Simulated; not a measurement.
# GeCl2 monolayer (1T): phonons and vibrational spectra

Wanted: phonon frequencies of GeCl2 monolayer (1T) and what follows from them.

Main program and level: unnamed code; DFT PBE, scalar-relativistic, plane waves, PAW; PAW set soft_1.

**1. Set-up**

The cell holds 3 atoms: 1 Ge and 2 Cl. Cell: a = 3.850 Å, b = 3.850 Å, c = 20.000 Å, α = 90.0°, β = 90.0°, γ = 120.0°. Vacuum lies along c.

**2. Rough relaxation**

The start is far from rest, so a relaxation with loose tolerances brings it close first.

The program solves this slab on a cell height of its own, 29.2 Å, in place of the one typed.

input.yaml reads:

```yaml
crystal:
  lattice:
    - [3.85, 0.0, 0.0]
    - [-1.925, 3.3342, 0.0]
    - [0.0, 0.0, 20.0]
  atoms:
    - { symbol: Ge, position: [0.0, 0.0, 0.5] }
    - { symbol: Cl, position: [0.333333, 0.666667, 0.5675] }
    - { symbol: Cl, position: [0.666667, 0.333333, 0.4325] }
  periodic: [true, true, false]
kpoints:
  mp_grid: { grid: [6, 6, 1] }
hamiltonian:
  xc: pbe
  pseudopotentials: { kind: paw, paw: { folder: soft_1 } }
scf:
  occupations: { method: gaussian, width: 0.1 }
output:
  forces: true
  stress: true
  eigenvalues: true
relax:
  adjacent_minimum: "off"
  f_tol: 0.05
  max_steps: 80
  cell: { stress_2d_tol: 0.02 }
```

Launch:

```
> dft run input.yaml --threads 8 --pin off --max-ram 16384MiB --backend cpu --events-out ev --progress --plain --runs-dir out
```

Numbers of over 12 decimals in the logs are rounded to 6 here.

Log:

```text
[...]
F+E_penalty+E_count = -6456.29765994 eV   max|allowed force component| = 8.630e-4 eV/Å   (the final SCF, on the basis selected at the relaxed cell)
  cell:  # Å, volume = 392.3349 Å³
    - [3.938871, 0.0, 0]
    - [-1.969435, 3.411162, 0]
    - [0, 0, 29.200000]
  atoms:
    - { symbol: Ge, position: [0, 0, 0.342466] }
    - { symbol: Cl, position: [0.333333, 0.666667, 0.392848] }
    - { symbol: Cl, position: [0.666667, 0.333333, 0.292084] }
[key lines of the parts left out:]
SCF converged after 8 iterations
Free energy (F): -6456.297660 eV
Fermi energy:    -5.725621 eV
P = ½ c Tr σ = 0.0034 N/m
```

Elapsed: 4.2 s, on 8 threads of Arm Neoverse V2, shared host; peak memory 0.67 GiB.

Relaxation path:

```
step  energy less that of the first step (eV)  largest force component (eV/Å)  volume (Å³)
   1                                   0.0000                          0.8996       374.83
   2                                  -0.1477                          0.1845       379.79
   3                                  -0.1590                          0.0172       384.52
   4                                  -0.1612                          0.0171       389.00
   5                                  -0.1617                          0.0020       391.73
   6                                  -0.1617                          0.0008       392.33
  7*                                  -0.1619                          0.0009       392.33
```

Relaxation steps marked * repeat the geometry before them on a plane-wave basis chosen anew for their cell, so energy and pressure can jump there.

Forces are held to the 12 operations that the run works with; a distortion that breaks them can't arise in this run.

```
cell as run  before  after  change
      a (Å)   3.850  3.939  +2.3 %
      b (Å)   3.850  3.939  +2.3 %
```

The atoms that moved most (Å, along periodic axes as changes of fractional coordinates times the final cell, across vacuum about the mean position):

```
atom     dx     dy      dz  length
 Cl3  0.000  0.000  -0.121   0.121
 Cl2  0.000  0.000   0.121   0.121
```

Final coordinates:

```xyz
3
Lattice="3.9389 0.0000 0.0000 -1.9694 3.4112 0.0000 0.0000 0.0000 29.2000" Properties=species:S:1:pos:R:3
Ge    0.0000    0.0000   10.0000
Cl    0.0000    2.2741   11.4712
Cl    1.9694    1.1371    8.5288
```

Numbers from this step:

```
gap on the k-mesh  : 2.619 eV
direct gap on mesh : 3.262 eV
area per atom      : 4.479 Å²
```

The relaxation ends with a largest force component of 8.6e-4 eV/Å.

**3. Bringing the structure to rest**

Harmonic phonons are second derivatives at a point where the forces vanish, and they are wanted at zero stress, so atoms and cell are relaxed first.

input.yaml reads:

```yaml
crystal:
  lattice:
    - [3.9388706285, 0.0, 0.0]
    - [-1.9694353142, 3.4111620265, 0.0]
    - [0.0, 0.0, 29.2]
  atoms:
    - { symbol: Ge, position: [0.0, 0.0, 0.3424657534] }
    - { symbol: Cl, position: [0.3333333333, 0.6666666667, 0.3928477718] }
    - { symbol: Cl, position: [0.6666666667, 0.3333333333, 0.2920837351] }
  periodic: [true, true, false]
kpoints:
  mp_grid: { grid: [9, 9, 1] }
hamiltonian:
  xc: pbe
  pseudopotentials: { kind: paw, paw: { folder: soft_1 } }
scf:
  occupations: { method: gaussian, width: 0.02 }
output:
  forces: true
  stress: true
  eigenvalues: true
  write_density: true
  write_potential: true
  elf: true
  volumetric_format: npy
relax:
  adjacent_minimum: "off"
  f_tol: 0.005
  max_steps: 80
  cell: { stress_2d_tol: 0.02 }
```

Log:

```text
[...]
Crystal: 3 atoms, lattice volume = 392.335 Å³
Basis set: ecut = 420 eV, 7789 PW (Γ), exchange–correlation on 54×54×400 points (8 copies of the dense FFT grid, shifted against one another)
Bands: 18, of which v1, the nominal top of the filled ones, is band 14 counted from 1 (13 counted from 0)
Symmetry: 12 space group operations
[...]
k-points: 12 of 81
[...]
SCF iter   1: F=—  HF=-6456.736272 eV  |F-HF|=—  |Δ(HF+E_count)|=         —  Δρ=1.34e-2  dr2=1.62e0  ethr=3.10e-3  ⟨swp⟩=11.7  Hψ=1687  notcnv=0
[...]
SCF iter   8: F=-6456.297938 eV  HF=-6456.297938 eV  |F-HF|=1.97e-9  |Δ(HF+E_count)|=   2.55e-7  Δρ=1.04e-6  dr2=2.54e-9  ethr=3.57e-10  ⟨swp⟩=16.4  Hψ=2242  notcnv=0
SCF 1 converged in 8 iterations: F = -6456.297938 eV  dr2 = 2.54e-9
[...]
relax step   1: F+E_penalty+E_count = -6456.29793816 eV  Δ(F+E_penalty+E_count) = +0.000e0 eV  max|allowed force component| = 9.765e-4 eV/Å  Δτ_max = 0.0000 Å  P = +0.001 N/m  Ω = 392.335 Å³  fix = [c, alpha, beta]  reactions: c +0.000 N/m  (8 SCF iters, dr2 threshold 1.00e-7 eV, accepted)
[...]
SCF iter   7: F=-6456.297938 eV  HF=-6456.297938 eV  |F-HF|=2.27e-11  |Δ(HF+E_count)|=  1.82e-12  Δρ=1.66e-8  dr2=1.12e-12  ethr=1.00e-12  ⟨swp⟩=7.9  Hψ=1415  notcnv=0
SCF 2 converged in 7 iterations: F = -6456.297938 eV  dr2 = 1.12e-12
relax step   2: F+E_penalty+E_count = -6456.29793816 eV  Δ(F+E_penalty+E_count) = -8.959e-10 eV  max|allowed force component| = 9.754e-4 eV/Å  Δτ_max = 0.0000 Å  P = +0.001 N/m  Ω = 392.335 Å³  fix = [c, alpha, beta]  reactions: c +0.000 N/m  stress off target by 8.73e-4 N/m on what of the cell is left free  SCF on the basis re-selected at this cell (its energy is not comparable with the rows above)  (7 SCF iters)
[...]
SCF converged after 7 iterations
Free energy (F): -6456.297938 eV
[...]
Internal energy: -6456.297938 eV  (E = F + TS)
E sigma→0 (E₀):  -6456.297938 eV
Fermi energy:    -5.726943 eV
[...]
--- Forces (eV/Å), atoms counted from 1 ---
  atom   1  Ge     0.00000000    -0.00000000     0.00000000
  atom   2  Cl     0.00000000    -0.00000000    -0.00097538
  atom   3  Cl    -0.00000000     0.00000000     0.00097538
  max |Σ_I F_I| component: 3.70e-17 eV/Å
--- 2D stress c σ (N/m, compression-positive) ---
        0.000873      -0.000000       0.000000
       -0.000000       0.000873       0.000000
        0.000000       0.000000       0.000000
  P = ½ c Tr σ = 0.0009 N/m
--- Band table (eV; the first three rows and the last of 12) ---
  k-point 0: bands = [... 10 lower, -8.7256, -8.7256, -8.6816, -7.6798, -4.4175, -3.0004, -3.0004, -0.4790]
  k-point 1: bands = [... 10 lower, -8.8970, -8.6699, -8.6232, -7.3987, -4.0733, -3.0804, -2.8748, -0.2683]
  k-point 2: bands = [... 10 lower, -9.2708, -8.6572, -8.6069, -7.2024, -3.6617, -2.7658, -2.5957, 0.0771]
  k-point 11: bands = [... 10 lower, -10.0854, -8.7391, -8.7391, -7.0365, -2.3844, -2.3844, -2.0307, 1.6787]
--- Relaxed structure (1 steps of the walk, 1 accepted, 1 SCFs on fresh bases) ---
[...]
cell:  # Å, volume = 392.3349 Å³
    - [3.938871, -2.8867421848832376e-11, 0.0]
    - [-1.969435, 3.411162, 0.0]
    - [0.0, 0.0, 29.2]
  atoms:
    - { symbol: Ge, position: [0.0, 0.0, 0.342466] }
    - { symbol: Cl, position: [0.333333, 0.666667, 0.392848] }
    - { symbol: Cl, position: [0.666667, 0.333333, 0.292084] }
```

It took 2.2 s on 8 threads; peak memory 0.79 GiB.

Little changed from the start: no atom moved by 0.005 Å and no cell edge by 0.1 %.

Valence density in the ac plane at fractional y = 0.000, with atoms of Ge within 0.2 Å of it. It is the smooth field of the valence electrons, not physical close to the nuclei.

Ten steps, logarithmic in the rise over the least value, from '0' (0 e/Å³) to '9' (20 e/Å³), each cell a mean:
```
00000000000000
00000000000000
00000000000000
00000000000000
00000000000000
00000000000000
00000000000000
00000000000000
00000000000000
00000000000000
00000000000000
00000000000000
00000000000000
00000000000000
10001111111001
98421100011258
43211111111124
00000011100000
00000000000000
00000000000000
00000000000000
00000000000000
00000000000000
00000000000000
```
Columns run along a (3.9 Å), rows up along c (29.2 Å). Atoms in or near the plane, at fractional coordinates: Ge at (0.00, 0.34).

Electrostatic potential energy in the ac plane at fractional y = 0.000, with atoms of Ge within 0.2 Å of it. With pseudopotentials it is smooth inside the atoms' cores, unlike the true potential.

Ten even steps from '_' (-14 eV) to '@' (0 eV), each cell a mean:
```
@@@@@@@@@@@@@@@@@@@@@@@@@@@@
@@@@@@@@@@@@@@@@@@@@@@@@@@@@
@@@@@@@@@@@@@@@@@@@@@@@@@@@@
@@@@@@@@@@@@@@@@@@@@@@@@@@@@
@@@@@@@@@@@@@@@@@@@@@@@@@@@@
@@@@@@@@@@@@@@@@@@@@@@@@@@@@
@@@@@@@@@@@@@@@@@@@@@@@@@@@@
@@@@@@@@@@@@@@@@@@@@@@@@@@@@
@@@@@@@@@@@@@@@@@@@@@@@@@@@@
@@@@@@@@@@@@@@@@@@@@@@@@@@@@
@@@@@@@@@@@@@@@@@@@@@@@@@@@@
@@@@@@@@@@@@@@@@@@@@@@@@@@@@
@@@@@@@@@@@@@@@@@@@@@@@@@@@@
@@@@@@@@@@@@@@@@@@@@@@@@@@@@
++++**##%%##############**++
________==**##%%##**--______
::::--++**##########**==--::
@@@@@@@@@@%%%%%%%%@@@@@@@@@@
@@@@@@@@@@@@@@@@@@@@@@@@@@@@
@@@@@@@@@@@@@@@@@@@@@@@@@@@@
@@@@@@@@@@@@@@@@@@@@@@@@@@@@
@@@@@@@@@@@@@@@@@@@@@@@@@@@@
@@@@@@@@@@@@@@@@@@@@@@@@@@@@
@@@@@@@@@@@@@@@@@@@@@@@@@@@@
```
Columns run along a (3.9 Å; values clipped at the 3rd and 97th percentile), rows up along c (29.2 Å). Atoms in or near the plane, at fractional coordinates: Ge at (0.00, 0.34).

ELF in the ac plane at fractional y = 0.000, with atoms of Ge within 0.2 Å of it. It is the smooth field of the valence electrons, not physical close to the nuclei.

Values in units of 1e-1, 24 rows by 14 columns, each cell a mean:
```
0.0 0.0 0.0 0.0 0.0 0.0 0.0 0.0 0.0 0.0 0.0 0.0 0.0 0.0
0.0 0.0 0.0 0.0 0.0 0.0 0.0 0.0 0.0 0.0 0.0 0.0 0.0 0.0
0.0 0.0 0.0 0.0 0.0 0.0 0.0 0.0 0.0 0.0 0.0 0.0 0.0 0.0
0.0 0.0 0.0 0.0 0.0 0.0 0.0 0.0 0.0 0.0 0.0 0.0 0.0 0.0
0.0 0.0 0.0 0.0 0.0 0.0 0.0 0.0 0.0 0.0 0.0 0.0 0.0 0.0
0.0 0.0 0.0 0.0 0.0 0.0 0.0 0.0 0.0 0.0 0.0 0.0 0.0 0.0
0.0 0.0 0.0 0.0 0.0 0.0 0.0 0.0 0.0 0.0 0.0 0.0 0.0 0.0
0.0 0.0 0.0 0.0 0.0 0.0 0.0 0.0 0.0 0.0 0.0 0.0 0.0 0.0
0.0 0.0 0.0 0.0 0.0 0.0 0.0 0.0 0.0 0.0 0.0 0.0 0.0 0.0
0.0 0.0 0.0 0.0 0.0 0.0 0.0 0.0 0.0 0.0 0.0 0.0 0.0 0.0
0.0 0.0 0.0 0.0 0.0 0.0 0.0 0.0 0.0 0.0 0.0 0.0 0.0 0.0
0.0 0.0 0.0 0.0 0.0 0.0 0.0 0.0 0.0 0.0 0.0 0.0 0.0 0.0
0.0 0.0 0.0 0.0 0.1 0.2 0.2 0.2 0.2 0.1 0.1 0.0 0.0 0.0
0.0 0.1 0.2 0.7 1.9 3.2 3.9 4.1 3.7 2.8 1.5 0.5 0.1 0.0
2.2 2.0 1.6 1.9 3.6 5.8 6.9 7.2 6.7 5.1 3.0 1.7 1.7 2.0
5.0 3.9 4.6 4.4 2.9 1.7 1.6 1.7 1.6 1.9 3.4 4.7 4.3 4.0
3.8 3.7 3.3 2.7 2.9 4.1 5.2 5.5 5.0 3.7 2.7 2.9 3.4 3.7
0.2 0.2 0.4 1.3 3.2 5.1 6.0 6.2 5.8 4.6 2.6 0.9 0.3 0.2
0.0 0.0 0.0 0.1 0.4 0.7 1.0 1.1 0.9 0.6 0.3 0.1 0.0 0.0
0.0 0.0 0.0 0.0 0.0 0.0 0.0 0.0 0.0 0.0 0.0 0.0 0.0 0.0
0.0 0.0 0.0 0.0 0.0 0.0 0.0 0.0 0.0 0.0 0.0 0.0 0.0 0.0
0.0 0.0 0.0 0.0 0.0 0.0 0.0 0.0 0.0 0.0 0.0 0.0 0.0 0.0
0.0 0.0 0.0 0.0 0.0 0.0 0.0 0.0 0.0 0.0 0.0 0.0 0.0 0.0
0.0 0.0 0.0 0.0 0.0 0.0 0.0 0.0 0.0 0.0 0.0 0.0 0.0 0.0
```
Columns run along a (3.9 Å), rows up along c (29.2 Å). Atoms in or near the plane, at fractional coordinates: Ge at (0.00, 0.34).

**4. Relaxing to small forces for the phonons**

Phonons need a cell at rest on their own settings, so the relaxation is repeated with tight tolerances on forces and stress on the k mesh and occupations of the first response run.

input.yaml: that of step 3 with these lines changed.

```diff
@@ -16,3 +16,3 @@
 scf:
-  occupations: { method: gaussian, width: 0.02 }
+  occupations: { method: fixed }
 output:
@@ -27,4 +27,4 @@
   adjacent_minimum: "off"
-  f_tol: 0.005
-  max_steps: 80
-  cell: { stress_2d_tol: 0.02 }
+  f_tol: 0.001
+  max_steps: 60
+  cell: { stress_2d_tol: 0.002 }
```

Log:

```text
[...]
Crystal: 3 atoms, lattice volume = 392.335 Å³
Basis set: ecut = 420 eV, 7789 PW (Γ), exchange–correlation on 54×54×400 points (8 copies of the dense FFT grid, shifted against one another)
Bands: 18, of which v1, the nominal top of the filled ones, is band 14 counted from 1 (13 counted from 0)
Symmetry: 12 space group operations
[...]
k-points: 12 of 81
[...]
--- Relaxed structure (1 steps of the walk, 1 accepted, 1 SCFs on fresh bases) ---
[...]
cell:  # Å, volume = 392.3349 Å³
    - [3.938871, -2.8867421848832376e-11, 0.0]
    - [-1.969435, 3.411162, 0.0]
    - [0.0, 0.0, 29.2]
  atoms:
    - { symbol: Ge, position: [0.0, 0.0, 0.342466] }
    - { symbol: Cl, position: [0.333333, 0.666667, 0.392848] }
    - { symbol: Cl, position: [0.666667, 0.333333, 0.292084] }
[key lines of the parts left out:]
SCF converged after 9 iterations
Free energy (F): -6456.297938 eV
Fermi energy:    -7.036515 eV
P = ½ c Tr σ = 0.0009 N/m
```

It took 2.2 s on 8 threads; peak memory 0.8 GiB.

Little changed from the start: no atom moved by 0.005 Å and no cell edge by 0.1 %.

ELF in the ac plane at fractional y = 0.000, with atoms of Ge within 0.2 Å of it. It is the smooth field of the valence electrons, not physical close to the nuclei.

Values in units of 1e-1, 24 rows by 14 columns, each cell a mean:
```
0.0 0.0 0.0 0.0 0.0 0.0 0.0 0.0 0.0 0.0 0.0 0.0 0.0 0.0
0.0 0.0 0.0 0.0 0.0 0.0 0.0 0.0 0.0 0.0 0.0 0.0 0.0 0.0
0.0 0.0 0.0 0.0 0.0 0.0 0.0 0.0 0.0 0.0 0.0 0.0 0.0 0.0
0.0 0.0 0.0 0.0 0.0 0.0 0.0 0.0 0.0 0.0 0.0 0.0 0.0 0.0
0.0 0.0 0.0 0.0 0.0 0.0 0.0 0.0 0.0 0.0 0.0 0.0 0.0 0.0
0.0 0.0 0.0 0.0 0.0 0.0 0.0 0.0 0.0 0.0 0.0 0.0 0.0 0.0
0.0 0.0 0.0 0.0 0.0 0.0 0.0 0.0 0.0 0.0 0.0 0.0 0.0 0.0
0.0 0.0 0.0 0.0 0.0 0.0 0.0 0.0 0.0 0.0 0.0 0.0 0.0 0.0
0.0 0.0 0.0 0.0 0.0 0.0 0.0 0.0 0.0 0.0 0.0 0.0 0.0 0.0
0.0 0.0 0.0 0.0 0.0 0.0 0.0 0.0 0.0 0.0 0.0 0.0 0.0 0.0
0.0 0.0 0.0 0.0 0.0 0.0 0.0 0.0 0.0 0.0 0.0 0.0 0.0 0.0
0.0 0.0 0.0 0.0 0.0 0.0 0.0 0.0 0.0 0.0 0.0 0.0 0.0 0.0
0.0 0.0 0.0 0.0 0.1 0.2 0.2 0.2 0.2 0.1 0.1 0.0 0.0 0.0
0.0 0.1 0.2 0.7 1.9 3.2 3.9 4.1 3.7 2.8 1.5 0.5 0.1 0.0
2.2 2.0 1.6 1.9 3.6 5.8 6.9 7.2 6.7 5.1 3.0 1.7 1.7 2.0
5.0 3.9 4.6 4.4 2.9 1.7 1.6 1.7 1.6 1.9 3.4 4.7 4.3 4.0
3.8 3.7 3.3 2.7 2.9 4.1 5.2 5.5 5.0 3.7 2.7 2.9 3.4 3.7
0.2 0.2 0.4 1.3 3.2 5.1 6.0 6.2 5.8 4.6 2.6 0.9 0.3 0.2
0.0 0.0 0.0 0.1 0.4 0.7 1.0 1.1 0.9 0.6 0.3 0.1 0.0 0.0
0.0 0.0 0.0 0.0 0.0 0.0 0.0 0.0 0.0 0.0 0.0 0.0 0.0 0.0
0.0 0.0 0.0 0.0 0.0 0.0 0.0 0.0 0.0 0.0 0.0 0.0 0.0 0.0
0.0 0.0 0.0 0.0 0.0 0.0 0.0 0.0 0.0 0.0 0.0 0.0 0.0 0.0
0.0 0.0 0.0 0.0 0.0 0.0 0.0 0.0 0.0 0.0 0.0 0.0 0.0 0.0
0.0 0.0 0.0 0.0 0.0 0.0 0.0 0.0 0.0 0.0 0.0 0.0 0.0 0.0
```
Columns run along a (3.9 Å), rows up along c (29.2 Å). Atoms in or near the plane, at fractional coordinates: Ge at (0.00, 0.34).

Electrostatic potential energy in the ac plane at fractional y = 0.000, with atoms of Ge within 0.2 Å of it. With pseudopotentials it is smooth inside the atoms' cores, unlike the true potential.

Ten even steps from '_' (-14 eV) to '@' (0 eV), each cell a mean:
```
@@@@@@@@@@@@@@@@@@@@@@@@@@@@
@@@@@@@@@@@@@@@@@@@@@@@@@@@@
@@@@@@@@@@@@@@@@@@@@@@@@@@@@
@@@@@@@@@@@@@@@@@@@@@@@@@@@@
@@@@@@@@@@@@@@@@@@@@@@@@@@@@
@@@@@@@@@@@@@@@@@@@@@@@@@@@@
@@@@@@@@@@@@@@@@@@@@@@@@@@@@
@@@@@@@@@@@@@@@@@@@@@@@@@@@@
@@@@@@@@@@@@@@@@@@@@@@@@@@@@
@@@@@@@@@@@@@@@@@@@@@@@@@@@@
@@@@@@@@@@@@@@@@@@@@@@@@@@@@
@@@@@@@@@@@@@@@@@@@@@@@@@@@@
@@@@@@@@@@@@@@@@@@@@@@@@@@@@
@@@@@@@@@@@@@@@@@@@@@@@@@@@@
++++**##%%##############**++
________==**##%%##**--______
::::--++**##########**==--::
@@@@@@@@@@%%%%%%%%@@@@@@@@@@
@@@@@@@@@@@@@@@@@@@@@@@@@@@@
@@@@@@@@@@@@@@@@@@@@@@@@@@@@
@@@@@@@@@@@@@@@@@@@@@@@@@@@@
@@@@@@@@@@@@@@@@@@@@@@@@@@@@
@@@@@@@@@@@@@@@@@@@@@@@@@@@@
@@@@@@@@@@@@@@@@@@@@@@@@@@@@
```
Columns run along a (3.9 Å; values clipped at the 3rd and 97th percentile), rows up along c (29.2 Å). Atoms in or near the plane, at fractional coordinates: Ge at (0.00, 0.34).

Valence density in the ac plane at fractional y = 0.000, with atoms of Ge within 0.2 Å of it. It is the smooth field of the valence electrons, not physical close to the nuclei.

Values in e/Å³, 24 rows by 14 columns, each cell a mean:
```
 0  0  0  0  0  0  0  0  0  0  0  0  0  0
 0  0  0  0  0  0  0  0  0  0  0  0  0  0
 0  0  0  0  0  0  0  0  0  0  0  0  0  0
 0  0  0  0  0  0  0  0  0  0  0  0  0  0
 0  0  0  0  0  0  0  0  0  0  0  0  0  0
 0  0  0  0  0  0  0  0  0  0  0  0  0  0
 0  0  0  0  0  0  0  0  0  0  0  0  0  0
 0  0  0  0  0  0  0  0  0  0  0  0  0  0
 0  0  0  0  0  0  0  0  0  0  0  0  0  0
 0  0  0  0  0  0  0  0  0  0  0  0  0  0
 0  0  0  0  0  0  0  0  0  0  0  0  0  0
 0  0  0  0  0  0  0  0  0  0  0  0  0  0
 0  0  0  0  0  0  0  0  0  0  0  0  0  0
 0  0  0  0  0  0  0  0  0  0  0  0  0  0
 0  0  0  0  0  0  0  0  0  0  0  0  0  0
20  9  2  0  0  0  0  0  0  0  0  1  3 12
 2  1  0  0  0  0  0  0  0  0  0  0  0  1
 0  0  0  0  0  0  0  0  0  0  0  0  0  0
 0  0  0  0  0  0  0  0  0  0  0  0  0  0
 0  0  0  0  0  0  0  0  0  0  0  0  0  0
 0  0  0  0  0  0  0  0  0  0  0  0  0  0
 0  0  0  0  0  0  0  0  0  0  0  0  0  0
 0  0  0  0  0  0  0  0  0  0  0  0  0  0
 0  0  0  0  0  0  0  0  0  0  0  0  0  0
```
Columns run along a (3.9 Å), rows up along c (29.2 Å). Atoms in or near the plane, at fractional coordinates: Ge at (0.00, 0.34).

The largest force component left is 0.98 meV/Å, within the tolerances set.

[end of part 1 of 3]

[Logs are printed without paths, hosts, clocks, repeated set-up lines and the standing remarks that a program may print on its own settings, such as how far it seeks lower states.]

[Hosts, paths, dates, database ids (printed as entryN), source tags and the programs' standing remarks are cut or masked in the printed files.]
